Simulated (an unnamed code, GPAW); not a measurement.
# Cutoff, mesh and smearing for 2H-LaBr2 bilayer, AA, part 2 of 3

Aim: the settings at which the work function of 2H-LaBr2 bilayer, AA stops moving. Where a layer proves gapped, the work function hangs on where the smearing puts the Fermi level, and the band edges take its place.

GPAW 26.7.0 and the unnamed code; unnamed-code plane waves; layer without images along its normal, relaxation of atoms and in-plane cell, with D3(BJ) dispersion (the session's first sound run).

So far. Step 2 (Relaxation): The relaxation lowered the energy of the cell by 0.477 eV.

## 3. The slab's potential

The work function is the vacuum plateau of the electrostatic potential less the Fermi level; a dipole layer lets the two faces have plateaus of their own.

This step: GPAW, PAW setups; slab in vacuum (GPAW 26.7.0).

The cell differs from the one that the last finished run ended in (c 46.786 → 27.422 Å).

run.py reads:

```python
import json
import numpy as np
from ase import Atoms
from gpaw import GPAW, PW

slab = Atoms(
    ['Br', 'La', 'Br', 'Br', 'La', 'Br'],
    positions=[
        [0.00000, 2.35461, 8.00000],
        [0.00000, -0.00000, 9.93229],
        [0.00000, 2.35461, 11.85779],
        [0.00000, 2.35461, 15.56459],
        [0.00000, -0.00000, 17.49008],
        [0.00000, 2.35461, 19.42237]],
    cell=[[4.07831, -0.0, -0.0], [-2.03915, 3.53192, -0.0], [-0.0, -0.0, 27.4224]],
    pbc=[True, True, False],
    magmoms=[0.0, 1.0, 0.0, 0.0, -1.0, 0.0])

slab.calc = GPAW(mode=PW(400), xc='PBE', kpts={'size': (9, 9, 1), 'gamma': True},
                 occupations={'name': 'fermi-dirac', 'width': 0.05}, nbands='140%',
                 convergence={'density': 1e-05}, maxiter=200,
                 poissonsolver={'dipolelayer': 'xy'},
                 symmetry={'tolerance': 1e-3}, txt='slab.txt')
result = {}
energy = slab.get_potential_energy()
fermi = slab.calc.get_fermi_level()
v = slab.calc.get_electrostatic_potential().mean((0, 1)) - fermi
n = slab.calc.get_pseudo_density().mean((0, 1))
L = slab.cell[2, 2]
z = np.arange(len(v)) * L / len(v)
low, high = slab.positions[:, 2].min(), slab.positions[:, 2].max()
below, above = np.interp([low - 5.8, high + 5.8], z, v)
slopes = [np.interp(x, z, np.gradient(v, z)) for x in (low - 5.8, high + 5.8)]
eps = np.array([[slab.calc.get_eigenvalues(k, s) for k in range(len(slab.calc.get_ibz_k_points()))]
                for s in range(slab.calc.get_number_of_spins())]) - fermi
top, bottom = eps[eps < 0].max(), eps[eps > 0].min()
dipole = slab.get_dipole_moment()[2]
print(f'energy {energy:.4f} eV, Fermi level {fermi:.4f} eV, dipole {dipole:.5f} e A')
print(f'potential 5.8 A off the faces, from the Fermi level: lower {below:.4f} eV, upper {above:.4f} eV')
print(f'slope of the potential there: lower {slopes[0]:.5f}, upper {slopes[1]:.5f} eV/A')
print(f'nearest levels on the mesh: {top:.4f} and {bottom:.4f} eV')
print('magnetic moment', round(slab.get_magnetic_moment(), 3))
result.update(energy=energy, fermi=fermi, dipole=dipole, below=below, above=above, slopes=slopes, edges=[top, bottom],
              z=z.tolist(), v=v.tolist(), n=n.tolist(), positions=slab.positions.tolist(),
              forces=slab.get_forces(apply_constraint=False).tolist(), moments=slab.get_magnetic_moments().tolist())
json.dump(result, open('result.json', 'w'))
```

On the command line:

```sh
$ OMP_NUM_THREADS=1 OPENBLAS_NUM_THREADS=1 python run.py
```

The program printed:

```text
energy -26.7406 eV, Fermi level 1.2578 eV, dipole -0.00014 e A
potential 5.8 A off the faces, from the Fermi level: lower 3.8953 eV, upper 3.8953 eV
slope of the potential there: lower 0.00001, upper -0.00001 eV/A
nearest levels on the mesh: -0.2351 and 0.3252 eV
magnetic moment -0.0
```

Hardware: 1 thread of Intel Xeon Platinum 8488C (Sapphire Rapids), shared host.

This step gave:

- dipole along the normal: -1.39e-4 e·Å
- levels nearest the Fermi level on the mesh: -0.2351, 0.3252 eV from the Fermi level
- upper work function: 3.895 eV
- lower work function: 3.895 eV
- site moments: 0.005550, 0.2362, 0.005772, -0.005772, -0.2362, -0.005547 μB
- upper ionisation energy: 4.130 eV
- sum of the site moments: 0 μB

The electrostatic potential energy of an electron (without an applied field's), less the Fermi level, planar mean oscillates, so the rows of the table below give means over windows of 2.46 Å about each position, cut where the curve ends. Its maxima inside the range that stand out by 2 % of the span (Å: eV): 8.8: -3.22, 11.0: -3.28, 13.7: 3.63, 16.4: -3.28, 18.6: -3.22. Its minima: 8.0: -11.4, 10.0: -24.5, 11.9: -11.4, 15.5: -11.4, 17.5: -24.5, 19.4: -11.4.

The electrostatic potential energy of an electron (without an applied field's), less the Fermi level, planar mean by z; means over each step:

z (Å), electrostatic potential energy of an electron (without an applied field's), less the Fermi level, planar mean (eV) and a bar from the least value:
```
     1.23        3.9 ##############################
     3.69        3.9 ##############################
     6.15        3.2 #############################
     8.61       -8.7 #####
    11.07      -10.3 ##
    13.53        2.3 ###########################
    15.99       -7.2 ########
    18.45      -11.4 
    20.91        1.9 ##########################
    23.37        3.9 ##############################
    25.83        3.9 ##############################
```

The pseudo valence density, planar mean oscillates, so the rows of the table below give means over windows of 1 Å about each position, cut where the curve ends. Its maxima inside the range that stand out by 2 % of the span (Å: e/Å³): 7.7: 0.284, 8.4: 0.309, 9.6: 0.415, 10.3: 0.422, 11.6: 0.306, 15.9: 0.306, 17.1: 0.422, 17.8: 0.415, 19.1: 0.309, 19.7: 0.284. Its minima: 7.9: 0.271, 8.8: 0.248, 9.9: 0.367, 10.9: 0.244, 13.7: 0.0118, 16.5: 0.244, 17.6: 0.367, 18.6: 0.248, 19.5: 0.271.

The pseudo valence density, planar mean by z; means over each step:

| z (Å) | pseudo valence density, planar mean (e/Å³) |
| --- | --- |
| 4 | 1.0e-5 |
| 5 | 2.4e-4 |
| 6 | 0.00608 |
| 7 | 0.109 |
| 8 | 0.284 |
| 9 | 0.299 |
| 10 | 0.394 |
| 11 | 0.287 |
| 12 | 0.273 |
| 13 | 0.0814 |
| 14 | 0.0277 |
| 15 | 0.210 |
| 16 | 0.281 |
| 17 | 0.356 |
| 18 | 0.352 |
| 19 | 0.280 |
| 20 | 0.207 |
| 21 | 0.0233 |
| 22 | 9.4e-4 |
| 23 | 3.8e-5 |

Site moment by atom:

| atom | site moment (μB) |
| --- | --- |
| Br1 | 0.006 |
| La2 | 0.236 |
| Br3 | 0.006 |
| Br4 | -0.006 |
| La5 | -0.236 |
| Br6 | -0.006 |

Force by atom:

```csv
atom,x (eV/Å),y (eV/Å),z (eV/Å),size
Br1,0.0000,0.0000,-0.0866,0.0866
La2,0.0000,0.0000,-0.0406,0.0406
Br3,0.0000,0.0000,0.0243,0.0243
Br4,0.0000,0.0000,-0.0244,0.0244
La5,0.0000,0.0000,0.0406,0.0406
Br6,0.0000,0.0000,0.0867,0.0867
```

The layer is gapped, so the Fermi level lies somewhere inside the gap, set by smearing and numerics, and these work functions are no property of the material; the band edges below the vacuum level are. The potential is flat to 7.0e-6 eV/Å where it is read, so the vacuum is wide enough. The geometry is the other program's minimum (found with a dispersion term); here the largest force on a free atom is 0.087 eV/Å.

## 4. Cutoff 200

The cutoff limits how sharply the smooth valence waves can vary, which tells mostly near the atoms.

run.py: that of step 3 with these lines changed.

```diff
@@ -18,3 +18,3 @@
 
-slab.calc = GPAW(mode=PW(400), xc='PBE', kpts={'size': (9, 9, 1), 'gamma': True},
+slab.calc = GPAW(mode=PW(200), xc='PBE', kpts={'size': (9, 9, 1), 'gamma': True},
                  occupations={'name': 'fermi-dirac', 'width': 0.05}, nbands='140%',
```

The program printed:

```text
energy -26.1404 eV, Fermi level 1.2512 eV, dipole -0.00015 e A
potential 5.8 A off the faces, from the Fermi level: lower 3.9132 eV, upper 3.9133 eV
slope of the potential there: lower -0.00011, upper 0.00011 eV/A
nearest levels on the mesh: -0.2178 and 0.3031 eV
magnetic moment 0.0
```

Hardware: 1 thread.

The run finished. A setting was moved off its sound value on purpose, so it serves as a test and not as the result.

The fault put into the input: a cutoff under that of the base run: the energy of the cell lies 0.60 eV from the base value, and the gap on the mesh is 0.521 eV against 0.560 (ecut = 200).

Side by side:

| quantity | this run | sound run | difference |
| --- | --- | --- | --- |
| upper work function (eV) | 3.9133 | 3.8953 | 0.0180 |
| lower work function (eV) | 3.9132 | 3.8953 | 0.0179 |
| upper ionisation energy (eV) | 4.1311 | 4.1304 | 7.0e-4 |
| sum of the site moments (μB) | 4.396e-7 | 1.615e-6 | -1.2e-6 |

## 5. Cutoff 300

The cutoff limits how sharply the smooth valence waves can vary, which tells mostly near the atoms.

run.py: that of step 4 with these lines changed.

```diff
@@ -18,3 +18,3 @@
 
-slab.calc = GPAW(mode=PW(200), xc='PBE', kpts={'size': (9, 9, 1), 'gamma': True},
+slab.calc = GPAW(mode=PW(300), xc='PBE', kpts={'size': (9, 9, 1), 'gamma': True},
                  occupations={'name': 'fermi-dirac', 'width': 0.05}, nbands='140%',
```

The program printed:

```text
energy -26.7108 eV, Fermi level 1.2585 eV, dipole -0.00014 e A
potential 5.8 A off the faces, from the Fermi level: lower 3.8950 eV, upper 3.8951 eV
slope of the potential there: lower 0.00002, upper -0.00002 eV/A
nearest levels on the mesh: -0.2345 and 0.3242 eV
magnetic moment -0.0
```

The run finished. A setting was moved off its sound value on purpose, so it serves as a test and not as the result.

The fault put into the input: a cutoff under that of the base run: the energy of the cell lies 0.030 eV from the base value, and the gap on the mesh is 0.559 eV against 0.560 (ecut = 300).

Side by side:

```
                    quantity  this run  sound run  difference
    upper work function (eV)    3.8951     3.8953     -2.3e-4
    lower work function (eV)    3.8950     3.8953     -2.5e-4
upper ionisation energy (eV)    4.1296     4.1304     -8.0e-4
sum of the site moments (μB)  7.597e-7   1.615e-6     -8.6e-7
```

## 6. Cutoff 700: ecut = 700

The cutoff limits how sharply the smooth valence waves can vary, which tells mostly near the atoms.

run.py: that of step 5 with these lines changed.

```diff
@@ -18,3 +18,3 @@
 
-slab.calc = GPAW(mode=PW(300), xc='PBE', kpts={'size': (9, 9, 1), 'gamma': True},
+slab.calc = GPAW(mode=PW(700), xc='PBE', kpts={'size': (9, 9, 1), 'gamma': True},
                  occupations={'name': 'fermi-dirac', 'width': 0.05}, nbands='140%',
```

The program printed:

```text
energy -26.7665 eV, Fermi level 1.2576 eV, dipole -0.00014 e A
potential 5.8 A off the faces, from the Fermi level: lower 3.8953 eV, upper 3.8953 eV
slope of the potential there: lower 0.00001, upper -0.00001 eV/A
nearest levels on the mesh: -0.2355 and 0.3258 eV
magnetic moment -0.0
```

Hardware: 1 thread.

Numbers from this step:

```yaml
levels_nearest_the_fermi_level_on_the_mesh: -0.2355, 0.3258 eV from the Fermi level
site_moments: 0.005519, 0.2368, 0.005738, -0.005739, -0.2368, -0.005515 μB
upper_ionisation_energy: 4.131 eV
```

The electrostatic potential energy of an electron (without an applied field's), less the Fermi level, planar mean oscillates, so the rows of the table below give means over windows of 1 Å about each position, cut where the curve ends. Its maxima inside the range that stand out by 2 % of the span (Å: eV): 8.8: -3.20, 11.1: -3.34, 13.7: 3.63, 16.4: -3.29, 18.5: -3.34. Its minima: 8.1: -11.3, 10.0: -24.5, 11.8: -11.5, 15.5: -11.2, 17.5: -24.5, 19.4: -11.4.

The electrostatic potential energy of an electron (without an applied field's), less the Fermi level, planar mean by z; means over each step:

```csv
z (Å),"electrostatic potential energy of an electron (without an applied field's), less the Fermi level, planar mean (eV)"
0,3.90
1,3.90
2,3.90
3,3.90
4,3.90
5,3.89
6,3.79
7,1.55
8,-8.53
9,-6.02
10,-19.3
11,-5.24
12,-7.95
13,2.29
14,3.38
15,-3.19
16,-6.94
17,-13.4
18,-13.0
19,-6.98
20,-2.97
21,3.51
22,3.88
23,3.89
24,3.90
25,3.90
26,3.90
27,3.90
```

The pseudo valence density, planar mean oscillates, so the rows of the table below give means over windows of 1 Å about each position, cut where the curve ends. Its maxima inside the range that stand out by 2 % of the span (Å: e/Å³): 7.7: 0.284, 8.3: 0.308, 9.6: 0.417, 10.3: 0.422, 11.4: 0.308, 12.1: 0.281, 15.3: 0.281, 16.0: 0.308, 17.1: 0.422, 17.8: 0.417, 19.1: 0.308, 19.8: 0.284. Its minima: 8.0: 0.271, 8.8: 0.244, 10.0: 0.362, 10.9: 0.243, 11.9: 0.271, 13.7: 0.0118, 15.5: 0.271, 16.5: 0.243, 17.5: 0.362, 18.6: 0.244, 19.4: 0.271.

Table of pseudo valence density, planar mean by z; means over each step:

```csv
z (Å),"pseudo valence density, planar mean (e/Å³)"
4,1.0e-5
5,2.4e-4
6,0.00575
7,0.109
8,0.284
9,0.297
10,0.394
11,0.287
12,0.274
13,0.0800
14,0.0267
15,0.211
16,0.281
17,0.356
18,0.352
19,0.280
20,0.208
21,0.0226
22,9.1e-4
23,3.8e-5
```

Force by atom:

```
atom  x (eV/Å)  y (eV/Å)  z (eV/Å)    size
 Br1    0.0000    0.0000   -0.0862  0.0862
 La2    0.0000    0.0000   -0.0406  0.0406
 Br3    0.0000    0.0000    0.0239  0.0239
 Br4    0.0000    0.0000   -0.0239  0.0239
 La5    0.0000    0.0000    0.0405  0.0405
 Br6    0.0000    0.0000    0.0863  0.0863
```

The highest filled level lies 0.236 eV under the Fermi level, so the ionisation energy from the upper face is 3.895 + 0.236 = 4.131 eV, against 4.130 eV in the base run.

## 7. K mesh 3×3

The mesh in the plane samples the bands: a metal's Fermi level needs it dense, and band edges must lie on it.

run.py: that of step 6 with these lines changed.

```diff
@@ -18,3 +18,3 @@
 
-slab.calc = GPAW(mode=PW(700), xc='PBE', kpts={'size': (9, 9, 1), 'gamma': True},
+slab.calc = GPAW(mode=PW(400), xc='PBE', kpts={'size': (3, 3, 1), 'gamma': True},
                  occupations={'name': 'fermi-dirac', 'width': 0.05}, nbands='140%',
```

The program printed:

```text
energy -26.7034 eV, Fermi level 1.2818 eV, dipole -0.00014 e A
potential 5.8 A off the faces, from the Fermi level: lower 3.8795 eV, upper 3.8795 eV
slope of the potential there: lower 0.00000, upper -0.00000 eV/A
nearest levels on the mesh: -0.2623 and 0.3162 eV
magnetic moment 0.0
```

The run finished with changed settings (kpts = [3, 3]); it serves as a test.

Side by side:

```csv
quantity,this run,sound run,difference
upper work function (eV),3.8795,3.8953,-0.0158
lower work function (eV),3.8795,3.8953,-0.0158
upper ionisation energy (eV),4.1418,4.1304,0.0113
sum of the site moments (μB),-9.331e-7,1.615e-6,-2.5e-6
```

## 8. K mesh 5×5

The mesh in the plane samples the bands: a metal's Fermi level needs it dense, and band edges must lie on it.

run.py: that of step 7 with these lines changed.

```diff
@@ -18,3 +18,3 @@
 
-slab.calc = GPAW(mode=PW(400), xc='PBE', kpts={'size': (3, 3, 1), 'gamma': True},
+slab.calc = GPAW(mode=PW(400), xc='PBE', kpts={'size': (5, 5, 1), 'gamma': True},
                  occupations={'name': 'fermi-dirac', 'width': 0.05}, nbands='140%',
```

The program printed:

```text
energy -26.7431 eV, Fermi level 1.2158 eV, dipole -0.00014 e A
potential 5.8 A off the faces, from the Fermi level: lower 3.9375 eV, upper 3.9374 eV
slope of the potential there: lower 0.00001, upper -0.00001 eV/A
nearest levels on the mesh: -0.3469 and 0.3674 eV
magnetic moment -0.0
```

Hardware: 1 thread.

The run finished with changed settings (kpts = [5, 5]); it serves as a test.

The two runs compared:

```csv
quantity,this run,sound run,difference
upper work function (eV),3.9374,3.8953,0.0422
lower work function (eV),3.9375,3.8953,0.0422
upper ionisation energy (eV),4.2844,4.1304,0.154
sum of the site moments (μB),-1.466e-7,1.615e-6,-1.8e-6
```

The two runs differ clearly in the upper ionisation energy: 4.28 eV against 4.13 eV.

## 9. K mesh 14×14: kpts = [14, 14]

The mesh in the plane samples the bands: a metal's Fermi level needs it dense, and band edges must lie on it.

run.py: that of step 8 with these lines changed.

```diff
@@ -18,3 +18,3 @@
 
-slab.calc = GPAW(mode=PW(400), xc='PBE', kpts={'size': (5, 5, 1), 'gamma': True},
+slab.calc = GPAW(mode=PW(400), xc='PBE', kpts={'size': (14, 14, 1), 'gamma': True},
                  occupations={'name': 'fermi-dirac', 'width': 0.05}, nbands='140%',
```

The program printed:

```text
energy -26.7406 eV, Fermi level 1.2520 eV, dipole -0.00014 e A
potential 5.8 A off the faces, from the Fermi level: lower 3.9011 eV, upper 3.9011 eV
slope of the potential there: lower 0.00001, upper -0.00001 eV/A
nearest levels on the mesh: -0.2607 and 0.3308 eV
magnetic moment -0.0
```

Numbers from this step:

| Property | Result |
| --- | --- |
| dipole along the normal | -1.38e-4 e·Å |
| levels nearest the Fermi level on the mesh | -0.2607, 0.3308 eV from the Fermi level |
| upper work function | 3.901 eV |
| lower work function | 3.901 eV |
| site moments | 0.005548, 0.2363, 0.005769, -0.005770, -0.2363, -0.005544 μB |
| upper ionisation energy | 4.162 eV |

The electrostatic potential energy of an electron (without an applied field's), less the Fermi level, planar mean oscillates, so the rows of the table below give means over windows of 2.46 Å about each position, cut where the curve ends. Its maxima inside the range that stand out by 2 % of the span (Å: eV): 8.8: -3.22, 11.0: -3.27, 13.7: 3.64, 16.4: -3.27, 18.6: -3.22. Its minima: 8.0: -11.4, 10.0: -24.5, 11.9: -11.4, 15.5: -11.4, 17.5: -24.5, 19.4: -11.4.

Table of electrostatic potential energy of an electron (without an applied field's), less the Fermi level, planar mean by z; means over each step:

```
z (Å)  electrostatic potential energy of an electron (without an applied field's), less the Fermi level, planar mean (eV)
 1.23                                                                                                                3.90
 3.69                                                                                                                3.90
 6.15                                                                                                                3.21
 8.61                                                                                                               -8.70
11.07                                                                                                               -10.3
13.53                                                                                                                2.28
15.99                                                                                                               -7.16
18.45                                                                                                               -11.4
20.91                                                                                                                1.94
23.37                                                                                                                3.90
25.83                                                                                                                3.90
```

The highest filled level lies 0.261 eV under the Fermi level, so the ionisation energy from the upper face is 3.901 + 0.261 = 4.162 eV, against 4.130 eV in the base run.

## 10. Scheme Methfessel-Paxton of order 0 (Gaussian), smearing 0.2

Smearing changes the occupations near the Fermi level, and with them the level itself. Smearing helps the SCF of a metal converge, but it blurs occupations at band edges near the Fermi level.

run.py: that of step 9 with these lines changed.

```diff
@@ -18,4 +18,4 @@
 
-slab.calc = GPAW(mode=PW(400), xc='PBE', kpts={'size': (14, 14, 1), 'gamma': True},
-                 occupations={'name': 'fermi-dirac', 'width': 0.05}, nbands='140%',
+slab.calc = GPAW(mode=PW(400), xc='PBE', kpts={'size': (9, 9, 1), 'gamma': True},
+                 occupations={'name': 'methfessel-paxton', 'width': 0.2}, nbands='140%',
                  convergence={'density': 1e-05}, maxiter=200,
```

The program printed:

```text
energy -26.7397 eV, Fermi level 1.2517 eV, dipole -0.00013 e A
potential 5.8 A off the faces, from the Fermi level: lower 3.9015 eV, upper 3.9015 eV
slope of the potential there: lower 0.00001, upper -0.00001 eV/A
nearest levels on the mesh: -0.2284 and 0.3302 eV
magnetic moment -0.0
```

This step gave:

| Quantity | Value |
| --- | --- |
| dipole along the normal | -1.32e-4 e·Å |
| levels nearest the Fermi level on the mesh | -0.2284, 0.3302 eV from the Fermi level |
| lower work function | 3.902 eV |
| site moments | 0.005540, 0.2355, 0.005768, -0.005759, -0.2355, -0.005543 μB |
| upper ionisation energy | 4.130 eV |

[end of part 2 of 3]

[Logs are printed without paths, hosts, clocks, repeated set-up lines and the standing remarks that a program may print on its own settings, such as how far it seeks lower states.]

[Hosts, paths, dates, database ids (printed as entryN), source tags and the programs' standing remarks are cut or masked in the printed files.]
